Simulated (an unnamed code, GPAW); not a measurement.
# butane-1,4-diamine between two Ir chains: relaxation, then transmission at several levels, part 2 of 4

Aim: the conductance of butane-1,4-diamine between two Ir chains after relaxation, and whether geometry, basis or functional moves it most.

GPAW 26.7.0 and the unnamed code; unnamed-code plane waves; relaxation of the junction with the lead ends held (the session's first sound run).

So far. Step 2 (Relaxation): The relaxation lowered the energy of the cell by 2.16 eV.

## (3) Plane waves, PBE

A plane-wave run comes first: its basis does not favour the atoms, so it serves as the reference for the orbital bases.

This step: unnamed-code plane waves; Landauer transmission by layers, zero bias (unnamed code).

File input.yaml:

```yaml
crystal:
  lattice:
    - [9.2571425044, 0.0, 0.0]
    - [0.0, 9.0, 0.0]
    - [0.0, 0.0, 44.3654945588]
  atoms:
    - { symbol: Ir, position: [0.5, 0.5, 0.0259210454] }
    - { symbol: Ir, position: [0.5, 0.5, 0.0777631363] }
    - { symbol: Ir, position: [0.5, 0.5, 0.1296052272] }
    - { symbol: Ir, position: [0.5, 0.5, 0.181447318] }
    - { symbol: Ir, position: [0.5, 0.5, 0.2332894089] }
    - { symbol: Ir, position: [0.5, 0.5, 0.2851314997] }
    - { symbol: Ir, position: [0.4504675883, 0.36039229, 0.3277074504] }
    - { symbol: Ir, position: [0.4882350481, 0.4200747129, 0.376612871] }
    - { symbol: "N", position: [0.4368485545, 0.3916725928, 0.4275530921] }
    - { symbol: H, position: [0.3558037131, 0.4690871791, 0.4291657021] }
    - { symbol: H, position: [0.3862877063, 0.2904778605, 0.4266324945] }
    - { symbol: H, position: [0.593477513, 0.5033190848, 0.4536243451] }
    - { symbol: H, position: [0.6087561292, 0.3078649353, 0.4535059206] }
    - { symbol: C, position: [0.531136137, 0.3997656626, 0.4551924185] }
    - { symbol: C, position: [0.4494897183, 0.3935015609, 0.4858336221] }
    - { symbol: H, position: [0.375775953, 0.4895497474, 0.4871295754] }
    - { symbol: H, position: [0.3805845107, 0.2936149618, 0.4862042351] }
    - { symbol: H, position: [0.6153205243, 0.2910247036, 0.5138346231] }
    - { symbol: H, position: [0.6242143774, 0.4868089053, 0.5129074012] }
    - { symbol: C, position: [0.5485140486, 0.3924096629, 0.5142031598] }
    - { symbol: C, position: [0.4670227939, 0.4004787988, 0.5448458171] }
    - { symbol: H, position: [0.3874498742, 0.3103541106, 0.5465267641] }
    - { symbol: H, position: [0.4069127473, 0.5054175375, 0.5464200594] }
    - { symbol: H, position: [0.6093889015, 0.2878297603, 0.5734102871] }
    - { symbol: H, position: [0.6438973863, 0.4656602569, 0.5708625215] }
    - { symbol: "N", position: [0.5611187949, 0.3902054687, 0.5724821434] }
    - { symbol: Ir, position: [0.5105119208, 0.4200618852, 0.6234028361] }
    - { symbol: Ir, position: [0.5473576125, 0.3595805874, 0.6722969411] }
    - { symbol: Ir, position: [0.5, 0.5, 0.7148685003] }
    - { symbol: Ir, position: [0.5, 0.5, 0.7667105911] }
    - { symbol: Ir, position: [0.5, 0.5, 0.818552682] }
    - { symbol: Ir, position: [0.5, 0.5, 0.8703947728] }
    - { symbol: Ir, position: [0.5, 0.5, 0.9222368637] }
    - { symbol: Ir, position: [0.5, 0.5, 0.9740789546] }
kpoints:
  mp_grid: { grid: [1, 1, 2] }
hamiltonian:
  xc: pbe
scf:
  occupations: { method: fermi_dirac, width: 0.1 }
output:
  transmission:
    leads: [[0, 1]]
    e_range: [-2, 2]
    de: 0.025
    kmesh: [1, 1]
    reduced_basis: true
  write_potential: true
  write_density: true
  volumetric_format: npy
  elf: true
```

Run with:

```
$ dft run input.yaml --threads 4 --pin off --max-ram 8192MiB --backend cpu --events-out ev --progress --plain --runs-dir out
```

Numbers of over 12 decimals in the logs are rounded to 6 here.

What it wrote:

```text
[...]
Crystal: 34 atoms, lattice volume = 3696.279 Å³
Basis set: ecut = 420 eV, 72273 PW (Γ)
Bands: 189, of which v1, the nominal top of the filled ones, is band 155 counted from 1 (154 counted from 0)
Symmetry: 1 space group operations
[...]
k-points: 2
[...]
SCF iter   1: F=—  HF=-192872.965965 eV  |F-HF|=—  |Δ(HF+E_count)|=         —  Δρ=2.51e-2  dr2=2.84e2  ethr=1.77e-3  ⟨swp⟩=7.0  Hψ=1532  notcnv=0  defer=6
[...]
SCF iter  14: F=-192870.508534 eV  HF=-192870.508534 eV  |F-HF|=7.40e-8  |Δ(HF+E_count)|=   8.61e-9  Δρ=1.06e-6  dr2=8.94e-8  ethr=3.23e-11  ⟨swp⟩=14.0  Hψ=1216  notcnv=0
SCF 1 converged in 14 iterations: F = -192870.508534 eV  dr2 = 8.94e-8
[...]
transmission: 55 of 330 steps passed
transmission: 110 of 330 steps passed
[...]
transmission: 330 of 330 steps passed
WARN: The output density's exchange-correlation potential varies sharply where the density is thin. Do not read a vacuum level from v_tot or v_xc, or from such a field of the output density. On a cell that repeats whose density bears no net charge and no dipole along the vacuum's axis use v_es (v_loc + v_h of the components); under efield.dipole_correction with no amplitude use v_es + v_field, which holds any externa [...]
SCF converged after 14 iterations
Free energy (F): -192870.508534 eV
[...]
Internal energy: -192868.917904 eV  (E = F + TS)
E sigma→0 (E₀):  -192869.713219 eV
Entropy (-TS):   -1.590629 eV (-46.783 meV/atom)
Fermi energy:    -2.866636 eV
[...]
--- Band table (eV) ---
  k-point 0: bands = [... 151 lower, -3.0214, -2.9590, -2.9444, -2.8922, -2.8612, -2.8464, -2.8270, -2.7139, ... 30 higher]
  k-point 1: bands = [... 151 lower, -3.0190, -2.9587, -2.9443, -2.8920, -2.8612, -2.8458, -2.8269, -2.7177, ... 30 higher]
--- Transmission ---
  basis      : 733 plane waves across, 55 finite elements along
  points     : 1, standing for a mesh of 1 x 1
  filling    : by the input's occupations and mesh, since the crystals that have channels conduct as metals do. If one of these is a semiconductor, that mesh has misplaced its level
  energies   : 161 from -2.000000 to 2.000000 eV about the Fermi level, 0.025000 eV apart; the leads are filled to 0.000000 eV, and channels, transmission and decay are at 0.000000 eV
  crystal 0  : Ir1, at the sites [0, 1], period 2.3000 Å, over 27.60 Å; its Hamiltonian steps by up to 13.1 meV
    offset         : up to 0.0000 Å between an atom of the period and one for which it stands
    filled         : 2.7 meV over the level at which it is neutral
    channels       : 6.000000e0 a spin
    conductance    : 5.3983e14 S/m² at 300 K; may be off by some 0.0 % by where its bands' edges are placed, 0.3 % from the distance to neutral
  junction   : crystal 0 to crystal 0, 0.70 to 42.76 Å
    transmission   : 2.910986e-3 a spin
    error estimate : 8.103951e-7 a spin from the reduction of the transverse basis, at the most 2.406815e-4 at 1.950000 eV
    conductance    : 2.8762e11 S/m² at 300 K (2.8713e11 on every other energy)
    error estimate : 0.2 % from the energy spacing and 0.0 % from band edges of the leads and from resonances (wavevectors taken as independent; lower de), 0.0 % from the reduction of the transverse basis, 7.4 % from the steps of its leads' Hamiltonians or their offsets (lay more layers), 0.1 % from the distance to neutral
    resistance     : 3.4750e0 Ω µm² beyond half of each lead's own
```

It took 4.7 min on 4 threads of Arm Neoverse V1, shared host; peak memory 6.3 GiB; 10 min of CPU time.

This step gave:

- lead level: 0 eV from the Fermi level
- transmission at the Fermi level (one spin): 0.002911
- open channels of the lead at the Fermi level (one spin): 6
- step of the potential along the lead: 13.1 meV
- offset of the lead: 0 Å
- filling of the lead less its bulk value, in size: 2.7 meV
- conductance: 0.003093 G₀

One spin. The transmission, zone mean by energy, zero at the Fermi level:

| energy (eV) | transmission, zone mean |
| --- | --- |
| -2.000 | 2.1e-5 |
| -1.800 | 5.2e-4 |
| -1.600 | 6.6e-4 |
| -1.400 | 4.2e-4 |
| -1.200 | 2.6e-4 |
| -1.000 | 3.2e-4 |
| -0.800 | 1.7e-4 |
| -0.600 | 1.7e-4 |
| -0.400 | 0.00122 |
| -0.200 | 0.00531 |
| 0.000 | 0.00291 |
| 0.200 | 0.00647 |
| 0.400 | 0.00771 |
| 0.600 | 0.00554 |
| 0.800 | 0.00445 |
| 1.000 | 0.00285 |
| 1.200 | 0.00407 |
| 1.400 | 0.00661 |
| 1.600 | 0.00930 |
| 1.800 | 0.00419 |
| 1.950 | 0.997 |
| 2.000 | 0.314 |

One spin. Table of open channels, zone mean by energy, zero at the Fermi level:

energy (eV), open channels, zone mean and a bar from the least value:
```
   -2.000       3.00 ########
   -1.900       4.00 ###############
   -1.800       4.00 ###############
   -1.700       4.00 ###############
   -1.600       4.00 ###############
   -1.500       4.00 ###############
   -1.400       6.00 ##############################
   -1.300       6.00 ##############################
   -1.200       6.00 ##############################
   -1.100       6.00 ##############################
   -1.000       2.00 
   -0.900       6.00 ##############################
   -0.800       6.00 ##############################
   -0.700       6.00 ##############################
   -0.600       6.00 ##############################
   -0.500       6.00 ##############################
   -0.400       6.00 ##############################
   -0.300       6.00 ##############################
   -0.200       6.00 ##############################
   -0.100       6.00 ##############################
    0.000       6.00 ##############################
    0.100       4.00 ###############
    0.200       4.00 ###############
    0.300       4.00 ###############
    0.400       4.00 ###############
    0.500       4.00 ###############
    0.600       4.00 ###############
    0.700       4.00 ###############
    0.800       4.00 ###############
    0.900       4.00 ###############
    1.000       3.00 ########
    1.100       3.00 ########
    1.200       3.00 ########
    1.300       3.00 ########
    1.400       3.00 ########
    1.500       3.00 ########
    1.600       3.00 ########
    1.700       3.00 ########
    1.800       3.00 ########
    1.900       3.00 ########
    2.000       3.00 ########
```

Crystal 0, spin -, k parallel (0, 0); distinct values, listed up to 1.5 1/Å. Im kz of the slowest decaying states against energy, zero at the Fermi level:

| energy (eV) | decay 1 (Å⁻¹) | decay 2 (Å⁻¹) | decay 3 (Å⁻¹) | decay 4 (Å⁻¹) |
| --- | --- | --- | --- | --- |
| -2.0000 | 0.0788 | 0.552 | 0.553 | 1.33 |
| -1.7500 | 0.419 | 0.420 | 1.30 | 1.31 |
| -1.5000 | 0.194 | 0.195 | 1.28 | 1.28 |
| -1.2500 | 1.25 | 1.26 | 1.32 | 1.43 |
| -1.0000 | 2.9e-4 | 0.00117 | 1.23 | 1.23 |
| -0.7500 | 1.20 | 1.20 | 1.27 | 1.38 |
| -0.5000 | 1.17 | 1.18 | 1.24 | 1.35 |
| -0.2500 | 1.14 | 1.15 | 1.21 | 1.33 |
| 0.0000 | 1.12 | 1.12 | 1.18 | 1.30 |
| 0.2500 | 0.281 | 0.281 | 1.09 | 1.09 |
| 0.5000 | 0.412 | 0.412 | 1.06 | 1.06 |
| 0.7500 | 0.500 | 0.500 | 1.03 | 1.03 |
| 1.0000 | 0.0896 | 0.567 | 0.567 | 0.996 |
| 1.2500 | 0.212 | 0.620 | 0.620 | 0.964 |
| 1.5000 | 0.281 | 0.665 | 0.932 | 0.938 |
| 1.7500 | 0.330 | 0.703 | 0.703 | 0.898 |
| 2.0000 | 0.370 | 0.735 | 0.735 | 0.864 |

Crystal 0, spin -, k parallel (0, 0). Table of Re kz of states that move upwards by energy, zero at the Fermi level:

| energy (eV) | channel 1 (Å⁻¹) | channel 2 (Å⁻¹) | channel 3 (Å⁻¹) | channel 4 (Å⁻¹) | channel 5 (Å⁻¹) | channel 6 (Å⁻¹) |
| --- | --- | --- | --- | --- | --- | --- |
| -2.0000 | -0.684 | -0.683 | 0.705 | - | - | - |
| -1.7500 | -0.643 | -0.642 | 0.282 | 0.726 | - | - |
| -1.5000 | -0.603 | -0.603 | 0.409 | 0.748 | - | - |
| -1.2500 | -0.565 | -0.564 | 0.334 | 0.334 | 0.505 | 0.770 |
| -1.0000 | 0.587 | 0.794 | - | - | - | - |
| -0.7500 | -0.491 | -0.490 | 0.657 | 0.679 | 0.679 | 0.821 |
| -0.5000 | -0.454 | -0.454 | 0.718 | 0.825 | 0.826 | 0.853 |
| -0.2500 | -0.418 | -0.417 | 0.766 | 0.895 | 0.982 | 0.983 |
| 0.0000 | -0.382 | -0.382 | 0.803 | 0.949 | 1.21 | 1.21 |
| 0.2500 | -0.346 | -0.345 | 0.832 | 1.01 | - | - |
| 0.5000 | -0.310 | -0.309 | 0.857 | 1.09 | - | - |
| 0.7500 | -0.273 | -0.272 | 0.879 | 1.18 | - | - |
| 1.0000 | -0.235 | -0.235 | 0.900 | - | - | - |
| 1.2500 | -0.196 | -0.196 | 0.920 | - | - | - |
| 1.5000 | -0.155 | -0.155 | 0.939 | - | - | - |
| 1.7500 | -0.110 | -0.110 | 0.958 | - | - | - |
| 2.0000 | -0.0538 | -0.0524 | 0.977 | - | - | - |

The electrostatic potential energy of an electron (with the applied field's), less the Fermi level, planar mean oscillates, so the rows of the table below give means over windows of 1 Å about each position, cut where the curve ends. Its first 14 maxima inside the range that stand out by 2 % of the span (Å: eV): 2.4: 5.27, 4.6: 5.27, 7.0: 5.23, 9.2: 5.17, 11.5: 4.99, 13.6: 4.14, 15.7: 4.36, 17.9: 3.58, 19.5: 2.21, 20.9: 2.28, 22.2: 2.07, 23.5: 2.28, 24.8: 2.21, 26.5: 3.58. Its first 14 minima: 1.2: 3.51, 3.4: 3.50, 5.8: 3.48, 8.0: 3.44, 10.4: 3.32, 12.7: 3.01, 14.5: 2.81, 16.9: 2.44, 19.1: 1.55, 20.1: 1.18, 21.6: 1.08, 22.8: 1.08, 24.3: 1.18, 25.3: 1.55.

Table of electrostatic potential energy of an electron (with the applied field's), less the Fermi level, planar mean by z; means over each step:

z (Å), electrostatic potential energy of an electron (with the applied field's), less the Fermi level, planar mean (eV) and a bar from the least value:
```
        0       5.03 ##############################
        1       3.81 ###################
        2       4.82 ############################
        3       4.17 ######################
        4       4.33 ########################
        5       4.66 ###########################
        6       3.87 ####################
        7       4.96 #############################
        8       3.69 ##################
        9       4.82 ############################
       10       3.86 ####################
       11       4.27 #######################
       12       4.15 ######################
       13       3.40 ################
       14       3.50 #################
       15       3.44 ################
       16       3.71 ##################
       17       2.72 ##########
       18       3.40 ################
       19       1.97 ###
       20       1.64 
       21       1.90 ###
       22       1.65 
       23       1.60 
       24       1.66 #
       25       1.88 ##
       26       2.94 ############
       27       3.07 #############
       28       3.06 #############
       29       3.95 #####################
       30       3.10 #############
       31       3.75 ###################
       32       3.51 #################
       33       4.70 ###########################
       34       3.57 #################
       35       4.83 ############################
       36       3.89 ####################
       37       4.51 ##########################
       38       4.42 #########################
       39       4.05 #####################
       40       4.88 #############################
       41       3.76 ###################
       42       5.01 ##############################
       43       3.87 ####################
       44       4.53 ##########################
```

The valence density, planar mean oscillates, so the rows of the table below give means over windows of 2.22 Å about each position, cut where the curve ends. Its first 14 maxima inside the range that stand out by 2 % of the span (Å: e/Å³): 1.2: 0.174, 3.4: 0.173, 5.8: 0.174, 8.0: 0.173, 10.4: 0.175, 12.7: 0.173, 14.5: 0.176, 16.7: 0.177, 18.9: 0.0814, 20.1: 0.0681, 21.6: 0.0684, 22.8: 0.0684, 24.3: 0.0681, 25.4: 0.0814. Its first 14 minima: 2.4: 0.0273, 4.6: 0.0270, 7.0: 0.0273, 9.2: 0.0271, 11.5: 0.0276, 13.6: 0.0435, 15.7: 0.0325, 17.9: 0.0149, 19.7: 0.0498, 20.9: 0.0384, 22.2: 0.0477, 23.5: 0.0384, 24.7: 0.0498, 26.5: 0.0150.

Table of valence density, planar mean by z; means over each step:

z (Å), valence density, planar mean (e/Å³) and a bar from the least value:
```
     1.11      0.091 ##########################
     3.33      0.091 ##########################
     5.55      0.091 ##########################
     7.77      0.091 ##########################
     9.99      0.090 ##########################
    12.21      0.092 ##########################
    14.43      0.097 ##############################
    16.65      0.092 ###########################
    18.87      0.049 
    21.09      0.054 ####
    23.31      0.055 ####
    25.53      0.049 
    27.75      0.092 ###########################
    29.97      0.098 ##############################
    32.19      0.091 ##########################
    34.41      0.090 #########################
    36.63      0.091 ##########################
    38.85      0.091 ##########################
    41.07      0.091 ##########################
    43.29      0.097 #############################
```

ELF in the ca plane at fractional y = 0.400, with atoms of Ir and N and C within 0.2 Å of it. It is the smooth field of the valence electrons, not physical close to the nuclei.

Values, 13 rows by 16 columns, each cell a mean:
```
0.00 0.00 0.01 0.00 0.00 0.00 0.00 0.00 0.00 0.00 0.00 0.00 0.01 0.00 0.00 0.00
0.00 0.01 0.02 0.00 0.00 0.00 0.00 0.00 0.00 0.00 0.00 0.00 0.03 0.01 0.02 0.03
0.01 0.05 0.08 0.01 0.00 0.01 0.00 0.02 0.02 0.01 0.04 0.01 0.10 0.07 0.11 0.15
0.05 0.17 0.20 0.04 0.03 0.12 0.02 0.13 0.16 0.05 0.35 0.07 0.25 0.23 0.26 0.31
0.22 0.30 0.29 0.07 0.14 0.49 0.09 0.38 0.47 0.14 0.71 0.30 0.34 0.37 0.35 0.40
0.38 0.43 0.41 0.22 0.35 0.40 0.42 0.50 0.45 0.52 0.49 0.58 0.48 0.49 0.50 0.57
0.49 0.53 0.53 0.59 0.74 0.56 0.67 0.76 0.72 0.43 0.73 0.52 0.53 0.52 0.46 0.51
0.47 0.45 0.44 0.53 0.51 0.38 0.46 0.45 0.29 0.52 0.25 0.14 0.36 0.39 0.35 0.35
0.33 0.35 0.33 0.21 0.63 0.11 0.38 0.30 0.07 0.41 0.11 0.06 0.28 0.28 0.16 0.18
0.22 0.18 0.20 0.04 0.20 0.03 0.09 0.08 0.01 0.08 0.02 0.03 0.16 0.13 0.03 0.03
0.08 0.05 0.07 0.01 0.02 0.00 0.01 0.01 0.00 0.01 0.00 0.01 0.06 0.03 0.00 0.00
0.01 0.01 0.02 0.00 0.00 0.00 0.00 0.00 0.00 0.00 0.00 0.00 0.02 0.01 0.00 0.00
0.00 0.00 0.01 0.00 0.00 0.00 0.00 0.00 0.00 0.00 0.00 0.00 0.01 0.00 0.00 0.00
```
Columns run along c (16.0 Å, from fractional 0.33 to 0.69 of the cell), rows up along a (9.3 Å). Atoms in or near the plane, at fractional coordinates: Ir at (0.38, 0.49), N at (0.43, 0.44), C at (0.46, 0.53), C at (0.49, 0.45), C at (0.51, 0.55), C at (0.54, 0.47), N at (0.57, 0.56), Ir at (0.62, 0.51).

Valence density in the ca plane at fractional y = 0.400, with atoms of Ir and N and C within 0.2 Å of it. It is the smooth field of the valence electrons, not physical close to the nuclei.

Values in e/Å³, 13 rows by 16 columns, each cell a mean:
```
0.0 0.0 0.0 0.0 0.0 0.0 0.0 0.0 0.0 0.0 0.0 0.0 0.0 0.0 0.0 0.0
0.0 0.0 0.0 0.0 0.0 0.0 0.0 0.0 0.0 0.0 0.0 0.0 0.0 0.0 0.0 0.0
0.0 0.0 0.0 0.0 0.0 0.0 0.0 0.0 0.0 0.0 0.0 0.0 0.0 0.0 0.0 0.0
0.0 0.0 0.0 0.0 0.1 0.0 0.1 0.1 0.0 0.0 0.0 0.1 0.0 0.0 0.0 0.0
0.0 0.3 0.2 0.1 0.5 0.1 0.5 0.7 0.2 0.4 0.3 1.1 0.3 0.1 0.1 0.1
0.2 1.1 0.9 0.5 1.6 0.7 1.7 2.4 1.2 4.5 1.3 6.0 1.3 0.5 0.2 0.4
1.9 1.5 1.5 1.5 1.2 1.5 1.5 1.0 1.8 6.9 1.3 3.4 1.0 0.9 0.3 0.8
2.6 1.0 0.7 1.3 0.3 0.9 0.6 0.1 0.4 1.4 0.3 0.3 0.2 0.3 0.2 0.3
0.5 0.2 0.1 0.3 0.0 0.1 0.1 0.0 0.0 0.1 0.0 0.0 0.0 0.1 0.0 0.0
0.0 0.0 0.0 0.0 0.0 0.0 0.0 0.0 0.0 0.0 0.0 0.0 0.0 0.0 0.0 0.0
0.0 0.0 0.0 0.0 0.0 0.0 0.0 0.0 0.0 0.0 0.0 0.0 0.0 0.0 0.0 0.0
0.0 0.0 0.0 0.0 0.0 0.0 0.0 0.0 0.0 0.0 0.0 0.0 0.0 0.0 0.0 0.0
0.0 0.0 0.0 0.0 0.0 0.0 0.0 0.0 0.0 0.0 0.0 0.0 0.0 0.0 0.0 0.0
```
Columns run along c (16.0 Å, from fractional 0.42 to 0.78 of the cell), rows up along a (9.3 Å). Atoms in or near the plane, at fractional coordinates: N at (0.43, 0.44), C at (0.46, 0.53), C at (0.49, 0.45), C at (0.51, 0.55), C at (0.54, 0.47), N at (0.57, 0.56), Ir at (0.62, 0.51).

[end of part 2 of 4]

[Logs are printed without paths, hosts, clocks, repeated set-up lines and the standing remarks that a program may print on its own settings, such as how far it seeks lower states.]

[Hosts, paths, dates, database ids (printed as entryN), source tags and the programs' standing remarks are cut or masked in the printed files.]
